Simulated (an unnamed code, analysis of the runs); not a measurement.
# Scatterers in a linear Cu chain, part 4 of 5

Wanted: T(E), conductance and thermopower of the chain with each of a few defects.

unnamed code; DFT PBEsol, plane waves, PAW; relaxation of a chain's period (the session's first sound run).

So far, transmission at the energy nearest the Fermi level, one spin: step 5 (transmission between the leads, 14 atoms, defect O placed …) 0.0318. Also channels at the energy nearest the Fermi level, one spin: step 3 (bands of the perfect wire) 1.

### 7. Transmission between the leads, 14 atoms, defect H set into the chain

This step: DFT PBEsol, plane waves, PAW; transmission of a junction in a chain (unnamed code).

The transmission is computed for this geometry in the same way.

input.yaml

```yaml
crystal:
  lattice:
    - [7.5, 0.0, 0.0]
    - [0.0, 7.5, 0.0]
    - [0.0, 0.0, 29.9605990277]
  atoms:
    - { symbol: Cu, position: [0.5, 0.5, 0.0] }
    - { symbol: Cu, position: [0.5, 0.5, 0.075275272] }
    - { symbol: Cu, position: [0.5, 0.5, 0.150550543] }
    - { symbol: Cu, position: [0.5, 0.5, 0.225825815] }
    - { symbol: Cu, position: [0.5, 0.5, 0.3002457536] }
    - { symbol: Cu, position: [0.5, 0.5, 0.3749852634] }
    - { symbol: Cu, position: [0.5, 0.5, 0.4499579314] }
    - { symbol: Cu, position: [0.5, 0.5, 0.550047496] }
    - { symbol: Cu, position: [0.5, 0.5, 0.6250189731] }
    - { symbol: Cu, position: [0.5, 0.5, 0.6997561075] }
    - { symbol: Cu, position: [0.5, 0.5, 0.774174185] }
    - { symbol: Cu, position: [0.5, 0.5, 0.849449457] }
    - { symbol: Cu, position: [0.5, 0.5, 0.924724728] }
    - { symbol: H, position: [0.5, 0.5, 0.500002876] }
kpoints:
  mp_grid: { grid: [1, 1, 5] }
scf:
  occupations: { method: fermi_dirac, width: 0.05 }
hamiltonian:
  xc: pbesol
output:
  transmission:
    e_range: [-2, 2]
    de: 0.035
    kmesh: [1, 1]
    reduced_basis: true
    leads: [[12, 0]]
  dos: { projected: true, e_range: [-4, 3] }
  write_potential: true
  write_density: true
  volumetric_format: npy
```

Command:

```
$ dft run input.yaml --threads 4 --pin off --max-ram 8192MiB --backend cpu --events-out ev --progress --plain --runs-dir out
```

Numbers of over 12 decimals in the logs are rounded to 6 here.

Output:

```text
Warning: the atoms were moved onto the symmetric positions of the space group found under crystal.symmetry.tolerance 1.0e-5 (fractional; no operation is sought that the atoms, as they stand in a round, miss by more than twice it, and no atom is moved by as much as it), and the run uses the moved positions. Before a round's move an operation carried an atom to 1.11e-4 Å from where it should land, the largest such dist [...]
[...]
Crystal: 14 atoms, lattice volume = 1685.284 Å³
Basis set: ecut = 420 eV, 32925 PW (Γ)
Bands: 149, of which v1, the nominal top of the filled ones, is band 124 counted from 1 (123 counted from 0)
Symmetry: 16 space group operations
[...]
k-points: 3 of 5
[...]
SCF iter   1: F=—  HF=-85638.960149 eV  |F-HF|=—  |Δ(HF+E_count)|=         —  Δρ=6.25e-3  dr2=1.11e0  ethr=1.77e-3  ⟨swp⟩=7.0  Hψ=1882  notcnv=0  defer=4
[...]
SCF iter  17: F=-85638.914538 eV  HF=-85638.914538 eV  |F-HF|=9.50e-8  |Δ(HF+E_count)|=   1.50e-8  Δρ=1.58e-6  dr2=5.34e-8  ethr=4.03e-11  ⟨swp⟩=11.7  Hψ=1816  notcnv=0
SCF 1 converged in 17 iterations: F = -85638.914538 eV  dr2 = 5.34e-8
[...]
transmission: 38 of 228 steps passed
transmission: 76 of 228 steps passed
[...]
transmission: 228 of 228 steps passed
[...]
SCF converged after 17 iterations
Free energy (F): -85638.914538 eV
[...]
Internal energy: -85638.738175 eV  (E = F + TS)
E sigma→0 (E₀):  -85638.826357 eV
Entropy (-TS):   -0.176363 eV (-12.597 meV/atom)
Fermi energy:    -3.322055 eV
[...]
--- Band table (eV) ---
  k-point 0: bands = [... 120 lower, -3.5206, -3.4760, -3.4148, -3.4148, -3.1589, -2.9066, -1.8633, -1.4102, ... 21 higher]
  k-point 1: bands = [... 120 lower, -3.5110, -3.4741, -3.4177, -3.4177, -3.2458, -2.8002, -1.9950, -1.2716, ... 21 higher]
  k-point 2: bands = [... 120 lower, -3.4964, -3.4715, -3.4232, -3.4232, -3.3719, -2.6384, -2.1872, -1.0677, ... 21 higher]
--- Transmission ---
  basis      : 497 plane waves across, 38 finite elements along
  points     : 1, standing for a mesh of 1 x 1
[...]
filled         : 56.8 meV over the level at which it is neutral
    channels       : 1.000000e0 a spin
[...]
junction   : crystal 0 to crystal 0, 0.43 to 28.13 Å
    transmission   : 6.957520e-1 a spin
[...]
conductance    : 9.7167e13 S/m² at 300 K (9.9499e13 on every other energy)
[...]
resistance     : 3.5001e-3 Ω µm² beyond half of each lead's own
```

Elapsed: 65 s, on 4 threads of Arm Neoverse V1, shared host; peak memory 3.4 GiB; 4 min of CPU time.

This step gave:

```
energy at zero smearing                                      : -85638.8264 eV
transmission at the energy nearest the Fermi level, one spin : 0.6958
step of the lead's Hamiltonian                               : 15 meV
conductance of the junction                                  : 0.7054 G₀
```

Transmission, one spin against energy, zero at the Fermi level:

| energy (eV) | transmission, one spin |
| --- | --- |
| -2.000 | 0.670 |
| -1.790 | 0.968 |
| -1.615 | 1.29 |
| -1.405 | 1.87 |
| -1.370 | 1.91 |
| -1.195 | 1.46 |
| -0.985 | 1.33 |
| -0.915 | 2.31 |
| -0.845 | 2.74 |
| -0.810 | 1.83 |
| -0.600 | 1.18 |
| -0.390 | 1.23 |
| -0.215 | 1.10 |
| -0.005 | 0.696 |
| 0.205 | 0.551 |
| 0.415 | 0.489 |
| 0.590 | 0.467 |
| 0.800 | 0.455 |
| 1.010 | 0.450 |
| 1.185 | 0.447 |
| 1.395 | 0.443 |
| 1.605 | 0.436 |
| 1.815 | 0.426 |

The open channels of the lead, one spin by energy, zero at the Fermi level:

| energy (eV) | open channels of the lead, one spin |
| --- | --- |
| -2.000 | 1 |
| -1.895 | 1 |
| -1.790 | 3 |
| -1.685 | 3 |
| -1.615 | 3 |
| -1.510 | 3 |
| -1.405 | 3 |
| -1.300 | 3 |
| -1.195 | 3 |
| -1.090 | 4 |
| -0.985 | 4 |
| -0.915 | 6 |
| -0.810 | 6 |
| -0.705 | 6 |
| -0.600 | 6 |
| -0.495 | 4 |
| -0.390 | 4 |
| -0.285 | 4 |
| -0.215 | 4 |
| -0.110 | 3 |
| -0.005 | 1 |
| 0.100 | 1 |
| 0.205 | 1 |
| 0.310 | 1 |
| 0.415 | 1 |
| 0.485 | 1 |
| 0.590 | 1 |
| 0.695 | 1 |
| 0.800 | 1 |
| 0.905 | 1 |
| 1.010 | 1 |
| 1.115 | 1 |
| 1.185 | 1 |
| 1.290 | 1 |
| 1.395 | 1 |
| 1.500 | 1 |
| 1.605 | 1 |
| 1.710 | 1 |
| 1.815 | 1 |
| 1.885 | 1 |

Projected DOS an atom over height of the atomic layer and energy from the Fermi level. Layers: Cu Cu Cu Cu Cu Cu Cu H Cu Cu Cu Cu Cu Cu (hydrogen named only where alone); broadened by a Gaussian of 0.15 eV, since few k-points sample the long cell.

Ten even steps from '_' (0.0 states/eV) to '@' (12.0 states/eV), each cell a mean:
```
____________________________
____________________________
____________________________
____________________________
____________________________
..__..__________________..__
::::::--::::..__..::::--::::
====--++--**::__::**--++--==
######%%++%%**__**%%++%%####
######**##++@@__@@++##**####
----==--++::++__++::++--==--
::..::..::..--__--..::..::..
::::::::::::::__::::::::::::
::::::::::::..__..::::::::::
____________________________
____________________________
____________________________
____________________________
____________________________
____________________________
____________________________
____________________________
```
Columns: height of the atomic layer (Å) from 9.5e-16 to 27.7 (not evenly spaced); rows upwards: energy from the Fermi level (eV) from -3.98 to 1.47.

The conductance is 0.705 G₀, with 1 channel a spin open in the lead. The lead's Hamiltonian steps by 15.0 meV, which the program lets pass, though it counts in the error estimate. The largest term of the program's error estimate is 18 %.

### 8. Landauer integrals, 14 atoms

This step: Landauer integrals over the computed T(E), interpolated linearly between its energies (analysis of the runs above).

Conductance and thermopower are moments of T(E) over the thermal window; sliding the window along E stands for a gate that leaves T(E) rigid.

This step gave:

```yaml
conductance_at_300_k_interpolated_from_t_e: 0.7030 G₀
thermopower_at_300_k: 14.63 μV/K
lorenz_number_over_l0: 1.062
```

T(E) held rigid; rough near sharp steps of T(E). Table of conductance at 300 K by shift of the leads' level:

| shift of the leads' level (eV) | conductance at 300 K (G₀) |
| --- | --- |
| -1.65 | 1.20 |
| -1.55 | 1.47 |
| -1.45 | 1.75 |
| -1.40 | 1.84 |
| -1.30 | 1.77 |
| -1.20 | 1.51 |
| -1.10 | 1.45 |
| -1.05 | 1.40 |
| -0.95 | 1.64 |
| -0.85 | 2.09 |
| -0.75 | 1.33 |
| -0.65 | 1.17 |
| -0.60 | 1.18 |
| -0.50 | 1.20 |
| -0.40 | 1.22 |
| -0.30 | 1.18 |
| -0.20 | 1.10 |
| -0.15 | 1.07 |
| -0.05 | 0.795 |
| 0.05 | 0.650 |
| 0.15 | 0.580 |
| 0.20 | 0.555 |
| 0.30 | 0.518 |
| 0.40 | 0.493 |
| 0.50 | 0.477 |
| 0.60 | 0.467 |
| 0.65 | 0.463 |
| 0.75 | 0.457 |
| 0.85 | 0.454 |
| 0.95 | 0.451 |
| 1.05 | 0.450 |
| 1.10 | 0.449 |
| 1.20 | 0.447 |
| 1.30 | 0.445 |
| 1.40 | 0.442 |
| 1.45 | 0.441 |
| 1.55 | 0.438 |
| 1.65 | 0.434 |

T(E) held rigid; rough near sharp steps of T(E). Thermopower at 300 K against shift of the leads' level:

shift of the leads' level (eV), thermopower at 300 K (μV/K) and a bar from the least value:
```
    -1.65      -14.9 #######
    -1.55      -14.1 #######
    -1.45       -9.4 ##########
    -1.40       -4.1 #############
    -1.30        8.7 ####################
    -1.20        8.8 ####################
    -1.10        3.3 #################
    -1.05        1.8 ################
    -0.95      -27.0 
    -0.85        8.1 ###################
    -0.75       27.6 ##############################
    -0.65        1.2 ###############
    -0.60       -1.1 ##############
    -0.50       -1.5 ##############
    -0.40        0.0 ###############
    -0.30        4.6 #################
    -0.20        4.5 #################
    -0.15        8.9 ####################
    -0.05       23.0 ###########################
     0.05       10.4 #####################
     0.15        7.2 ###################
     0.20        6.1 ##################
     0.30        4.3 #################
     0.40        2.9 ################
     0.50        2.0 ################
     0.60        1.3 ################
     0.65        1.1 ###############
     0.75        0.7 ###############
     0.85        0.5 ###############
     0.95        0.3 ###############
     1.05        0.3 ###############
     1.10        0.3 ###############
     1.20        0.3 ###############
     1.30        0.4 ###############
     1.40        0.4 ###############
     1.45        0.5 ###############
     1.55        0.6 ###############
     1.65        0.7 ###############
```

The two levels move by half the bias each and T(E) is held rigid. Table of current from the zero-bias T(E) by bias:

| bias (V) | current from the zero-bias T(E) (μA) |
| --- | --- |
| 0.000 | 0 |
| 0.100 | 5.50 |
| 0.200 | 11.3 |
| 0.300 | 17.6 |
| 0.400 | 24.0 |
| 0.500 | 30.4 |
| 0.600 | 37.0 |
| 0.700 | 43.6 |
| 0.800 | 50.3 |
| 0.900 | 56.9 |
| 1.000 | 63.4 |
| 1.100 | 69.8 |
| 1.200 | 76.3 |
| 1.300 | 82.6 |
| 1.400 | 89.0 |
| 1.500 | 95.6 |
| 1.600 | 103 |
| 1.700 | 112 |
| 1.800 | 122 |
| 1.900 | 131 |
| 2.000 | 139 |

By hand, Mott's formula: S = −(π²k²T/3e) d ln T/dE, and π²k²T/3e = 7.33 μV/K × eV at 300 K. The computed T is 0.778 at -0.075 eV and 0.633 at +0.065 eV, so d ln T/dE ≈ -1.47 per eV and S ≈ 10.8 μV/K, against 14.6 from the integrals. The two differ since ln T is not straight over the thermal window.

The thermopower is 14.6 μV/K. The Lorenz ratio is 1.06, where the Wiedemann-Franz law gives 1. Moving the level by up to 0.1 eV either way gives 8.4 to 23 μV/K.

### 9. Transmission between the leads, 13 atoms, defect one atom moved sideways, not relaxed

This step: DFT PBEsol, plane waves, PAW; transmission of a junction in a chain (unnamed code).

System of this step: linear Cu chain, one atom moved sideways, not relaxed. The cell holds 13 atoms: 13 Cu. Its edges and angles: a = 7.500 Å, b = 7.500 Å, c = 29.319 Å, α = 90.0°, β = 90.0°, γ = 90.0°. Regions: held atoms, 8 atoms (8 Cu); free atoms, 5 atoms (5 Cu). Vacuum lies along a and b. The structure's axis is c.

The transmission is computed for this geometry in the same way.

input.yaml, the sections that differ from step 7:

```yaml
crystal:
  lattice:
    - [7.5, 0.0, 0.0]
    - [0.0, 7.5, 0.0]
    - [0.0, 0.0, 29.3187990277]
  atoms:
    - { symbol: Cu, position: [0.5, 0.5, 0.0] }
    - { symbol: Cu, position: [0.5, 0.5, 0.076923077] }
    - { symbol: Cu, position: [0.5, 0.5, 0.153846154] }
    - { symbol: Cu, position: [0.5, 0.5, 0.230769231] }
    - { symbol: Cu, position: [0.5, 0.5, 0.307692308] }
    - { symbol: Cu, position: [0.5, 0.5, 0.384615385] }
    - { symbol: Cu, position: [0.66, 0.5, 0.461538462] }
    - { symbol: Cu, position: [0.5, 0.5, 0.538461538] }
    - { symbol: Cu, position: [0.5, 0.5, 0.615384615] }
    - { symbol: Cu, position: [0.5, 0.5, 0.692307692] }
    - { symbol: Cu, position: [0.5, 0.5, 0.769230769] }
    - { symbol: Cu, position: [0.5, 0.5, 0.846153846] }
    - { symbol: Cu, position: [0.5, 0.5, 0.923076923] }
# kpoints, scf, hamiltonian, output: as in step 7
```

Output:

```text
[...]
Crystal: 13 atoms, lattice volume = 1649.182 Å³
Basis set: ecut = 420 eV, 32305 PW (Γ)
Bands: 149, of which v1, the nominal top of the filled ones, is band 124 counted from 1 (123 counted from 0)
Symmetry: 4 space group operations
[...]
k-points: 3 of 5
[...]
SCF iter   1: F=—  HF=-85622.957219 eV  |F-HF|=—  |Δ(HF+E_count)|=         —  Δρ=4.50e-3  dr2=1.73e-1  ethr=1.77e-3  ⟨swp⟩=7.7  Hψ=1939  notcnv=0  defer=20
[...]
SCF iter  13: F=-85622.968391 eV  HF=-85622.968391 eV  |F-HF|=2.77e-8  |Δ(HF+E_count)|=   2.49e-7  Δρ=2.38e-6  dr2=8.59e-8  ethr=4.05e-11  ⟨swp⟩=10.7  Hψ=1896  notcnv=0
SCF 1 converged in 13 iterations: F = -85622.968391 eV  dr2 = 8.59e-8
[...]
transmission: 37 of 222 steps passed
transmission: 74 of 222 steps passed
[...]
transmission: 222 of 222 steps passed
[...]
SCF converged after 13 iterations
Free energy (F): -85622.968391 eV
[...]
Internal energy: -85622.795033 eV  (E = F + TS)
E sigma→0 (E₀):  -85622.881712 eV
Entropy (-TS):   -0.173359 eV (-13.335 meV/atom)
Fermi energy:    -3.259517 eV
[...]
--- Band table (eV) ---
  k-point 0: bands = [... 120 lower, -3.4224, -3.4028, -3.3634, -3.3494, -2.7225, -2.6354, -1.3385, -1.0484, ... 21 higher]
  k-point 1: bands = [... 120 lower, -3.4150, -3.4019, -3.3591, -3.3522, -2.9173, -2.4180, -1.5337, -0.8667, ... 21 higher]
  k-point 2: bands = [... 120 lower, -3.4088, -3.3687, -3.3576, -3.2917, -3.1217, -2.1559, -1.8108, -0.6557, ... 21 higher]
--- Transmission ---
  basis      : 497 plane waves across, 37 finite elements along
  points     : 1, standing for a mesh of 1 x 1
[...]
filled         : 43.8 meV over the level at which it is neutral
    channels       : 1.000000e0 a spin
[...]
junction   : crystal 0 to crystal 0, -0.43 to 26.63 Å
    transmission   : 9.999591e-1 a spin
[...]
conductance    : 1.3808e14 S/m² at 300 K (1.3961e14 on every other energy)
[...]
resistance     : 7.4028e-4 Ω µm² beyond half of each lead's own
```

It took 77 s on 4 threads; peak memory 3.1 GiB; 4.8 min of CPU time.

Numbers from this step:

- energy at zero smearing: -85622.8817 eV
- transmission at the energy nearest the Fermi level, one spin: 1.0000
- step of the lead's Hamiltonian: 1 meV
- conductance of the junction: 1.002 G₀

The transmission, one spin by energy, zero at the Fermi level:

energy (eV), transmission, one spin and a bar from the least value:
```
   -2.000       0.65 
   -1.895       0.81 ##
   -1.790       0.90 ###
   -1.685       0.93 ###
   -1.615       0.95 ###
   -1.510       0.95 ###
   -1.405       0.95 ###
   -1.300       0.94 ###
   -1.195       1.00 ####
   -1.090       1.46 #########
   -0.985       2.41 ###################
   -0.915       2.84 #######################
   -0.810       3.26 ############################
   -0.740       3.49 ##############################
   -0.705       3.29 ############################
   -0.600       2.87 #######################
   -0.495       2.75 ######################
   -0.390       1.30 #######
   -0.285       1.24 ######
   -0.215       1.22 ######
   -0.110       1.11 #####
   -0.005       1.00 ####
    0.100       1.00 ####
    0.205       0.99 ####
    0.310       0.98 ####
    0.415       0.97 ###
    0.485       0.96 ###
    0.590       0.95 ###
    0.695       0.94 ###
    0.800       0.93 ###
    0.905       0.91 ###
    1.010       0.90 ###
    1.115       0.88 ###
    1.185       0.87 ##
    1.290       0.86 ##
    1.395       0.84 ##
    1.500       0.83 ##
    1.605       0.81 ##
    1.710       0.79 ##
    1.815       0.77 #
    1.885       0.76 #
```

The open channels of the lead, one spin by energy, zero at the Fermi level:

| energy (eV) | open channels of the lead, one spin |
| --- | --- |
| -2.00 | 1 |
| -1.90 | 1 |
| -1.79 | 3 |
| -1.69 | 3 |
| -1.58 | 3 |
| -1.48 | 3 |
| -1.37 | 3 |
| -1.23 | 3 |
| -1.12 | 4 |
| -1.02 | 4 |
| -0.92 | 6 |
| -0.81 | 6 |
| -0.70 | 6 |
| -0.60 | 6 |
| -0.49 | 4 |
| -0.39 | 4 |
| -0.28 | 4 |
| -0.18 | 4 |
| -0.07 | 3 |
| -0.01 | 1 |
| 0.07 | 1 |
| 0.17 | 1 |
| 0.28 | 1 |
| 0.38 | 1 |
| 0.48 | 1 |
| 0.59 | 1 |
| 0.69 | 1 |
| 0.80 | 1 |
| 0.91 | 1 |
| 1.01 | 1 |
| 1.11 | 1 |
| 1.22 | 1 |
| 1.36 | 1 |
| 1.47 | 1 |
| 1.57 | 1 |
| 1.68 | 1 |
| 1.78 | 1 |
| 1.89 | 1 |
| 1.99 | 1 |

Projected DOS an atom over height of the atomic layer and energy from the Fermi level. Layers: Cu Cu Cu Cu Cu Cu Cu Cu Cu Cu Cu Cu Cu (hydrogen named only where alone); broadened by a Gaussian of 0.15 eV, since few k-points sample the long cell.

Values in states/eV, 22 rows by 13 columns, each cell a mean:
```
 0.1  0.2  0.2  0.1  0.1  0.2  0.2  0.2  0.1  0.1  0.2  0.2  0.1
 0.2  0.1  0.2  0.2  0.1  0.2  0.3  0.2  0.1  0.2  0.2  0.1  0.2
 0.3  0.1  0.3  0.2  0.1  0.3  0.3  0.3  0.1  0.2  0.3  0.1  0.3
 0.2  0.2  0.2  0.2  0.2  0.2  0.3  0.2  0.2  0.2  0.2  0.2  0.2
 0.3  0.4  0.2  0.4  0.3  0.3  0.4  0.3  0.3  0.4  0.2  0.4  0.3
 1.1  1.2  1.1  1.2  1.1  0.8  0.5  0.8  1.1  1.2  1.1  1.2  1.1
 3.4  3.4  3.4  3.6  4.4  3.1  1.6  3.1  4.4  3.6  3.4  3.4  3.4
 5.8  5.9  5.7  5.0  7.5  7.2  5.3  7.2  7.5  5.0  5.7  5.9  5.8
 9.1  9.1  9.7  8.7  9.0 10.6 11.6 10.6  9.0  8.7  9.7  9.1  9.1
 8.6  8.5  8.3  9.3  7.2  8.3 11.7  8.3  7.2  9.3  8.3  8.5  8.6
 4.6  4.5  4.3  4.8  3.5  4.5  6.2  4.5  3.5  4.8  4.3  4.5  4.6
 2.5  2.5  2.6  2.2  2.8  3.2  2.8  3.2  2.8  2.2  2.6  2.5  2.5
 3.0  3.1  2.8  3.3  3.4  2.3  1.6  2.3  3.4  3.3  2.8  3.1  3.0
 2.6  2.6  2.6  2.9  1.8  1.3  1.2  1.3  1.8  2.9  2.6  2.6  2.6
 0.7  0.6  0.8  0.6  0.4  0.7  0.7  0.7  0.4  0.6  0.8  0.6  0.7
 0.4  0.2  0.5  0.2  0.3  0.6  0.5  0.6  0.3  0.2  0.5  0.2  0.4
 0.2  0.6  0.4  0.1  0.6  0.6  0.3  0.6  0.6  0.1  0.4  0.6  0.2
 0.5  0.5  0.2  0.4  0.8  0.5  0.2  0.5  0.8  0.4  0.2  0.5  0.5
 0.6  0.4  0.5  0.9  0.9  0.4  0.1  0.4  0.9  0.9  0.5  0.4  0.6
 0.7  0.9  1.0  1.0  0.6  0.2  0.0  0.2  0.6  1.0  1.0  0.9  0.7
 0.5  0.5  0.4  0.3  0.2  0.0  0.0  0.0  0.2  0.3  0.4  0.5  0.5
 0.0  0.0  0.0  0.0  0.0  0.0  0.0  0.0  0.0  0.0  0.0  0.0  0.0
```
Columns: height of the atomic layer (Å) from 1.1e-9 to 27.1; rows upwards: energy from the Fermi level (eV) from -3.98 to 1.47.

The conductance is 1.00 G₀, with 1 channel a spin open in the lead. The lead's Hamiltonian steps by 1.0 meV, which the program lets pass, though it counts in the error estimate.

### 10. Landauer integrals, 13 atoms

This step: Landauer integrals over the computed T(E), interpolated linearly between its energies (analysis of the runs above).

Numbers from this step:

| Property | Result |
| --- | --- |
| conductance at 300 K, interpolated from T(E) | 1.001 G₀ |
| thermopower at 300 K | 1.257 μV/K |
| Lorenz number over L0 | 1.020 |

T(E) held rigid; rough near sharp steps of T(E). The conductance at 300 K by shift of the leads' level:

| shift of the leads' level (eV) | conductance at 300 K (G₀) |
| --- | --- |
| -1.6 | 0.948 |
| -1.4 | 0.947 |
| -1.2 | 1.03 |
| -1.0 | 2.23 |
| -0.8 | 3.29 |
| -0.6 | 2.90 |
| -0.4 | 1.40 |
| -0.2 | 1.21 |
| 0.0 | 1.00 |
| 0.2 | 0.989 |
| 0.4 | 0.971 |
| 0.6 | 0.950 |
| 0.8 | 0.926 |
| 1.0 | 0.900 |
| 1.2 | 0.873 |
| 1.4 | 0.843 |
| 1.6 | 0.810 |

T(E) held rigid; rough near sharp steps of T(E). Table of thermopower at 300 K by shift of the leads' level:

| shift of the leads' level (eV) | thermopower at 300 K (μV/K) |
| --- | --- |
| -1.65 | -1.63 |
| -1.55 | -0.412 |
| -1.45 | 0.483 |
| -1.40 | 0.461 |
| -1.30 | -2.09 |
| -1.20 | -14.4 |
| -1.10 | -31.6 |
| -1.05 | -32.0 |
| -0.95 | -18.4 |
| -0.85 | -9.40 |
| -0.75 | 0.713 |
| -0.65 | 8.41 |
| -0.60 | 8.28 |
| -0.50 | 31.3 |
| -0.40 | 23.0 |
| -0.30 | 3.67 |
| -0.20 | 3.91 |
| -0.15 | 8.19 |
| -0.05 | 5.26 |
| 0.05 | 0.488 |
| 0.15 | 0.494 |
| 0.20 | 0.548 |
| 0.30 | 0.647 |
| 0.40 | 0.733 |
| 0.50 | 0.809 |
| 0.60 | 0.875 |
| 0.65 | 0.905 |
| 0.75 | 0.959 |
| 0.85 | 1.01 |
| 0.95 | 1.06 |
| 1.05 | 1.11 |
| 1.10 | 1.14 |
| 1.20 | 1.20 |
| 1.30 | 1.27 |
| 1.40 | 1.36 |
| 1.45 | 1.41 |
| 1.55 | 1.52 |
| 1.65 | 1.65 |

The two levels move by half the bias each and T(E) is held rigid. Table of current from the zero-bias T(E) by bias:

| bias (V) | current from the zero-bias T(E) (μA) |
| --- | --- |
| 0.000 | 0 |
| 0.100 | 7.77 |
| 0.200 | 15.7 |
| 0.300 | 23.9 |
| 0.400 | 32.3 |
| 0.500 | 40.9 |
| 0.600 | 49.5 |
| 0.700 | 58.2 |
| 0.800 | 67.2 |
| 0.900 | 76.9 |
| 1.000 | 88.7 |
| 1.100 | 102 |
| 1.200 | 117 |
| 1.300 | 132 |
| 1.400 | 148 |
| 1.500 | 165 |
| 1.600 | 181 |
| 1.700 | 197 |
| 1.800 | 212 |
| 1.900 | 227 |
| 2.000 | 240 |

The thermopower is 1.26 μV/K. The Lorenz ratio is 1.02, where the Wiedemann-Franz law gives 1. Moving the level by up to 0.1 eV either way gives 0.44 to 11 μV/K.

[end of part 4 of 5]

[Logs are printed without paths, hosts, clocks, repeated set-up lines and the standing remarks that a program may print on its own settings, such as how far it seeks lower states.]

[Hosts, paths, dates, database ids (printed as entryN), source tags and the programs' standing remarks are cut or masked in the printed files.]
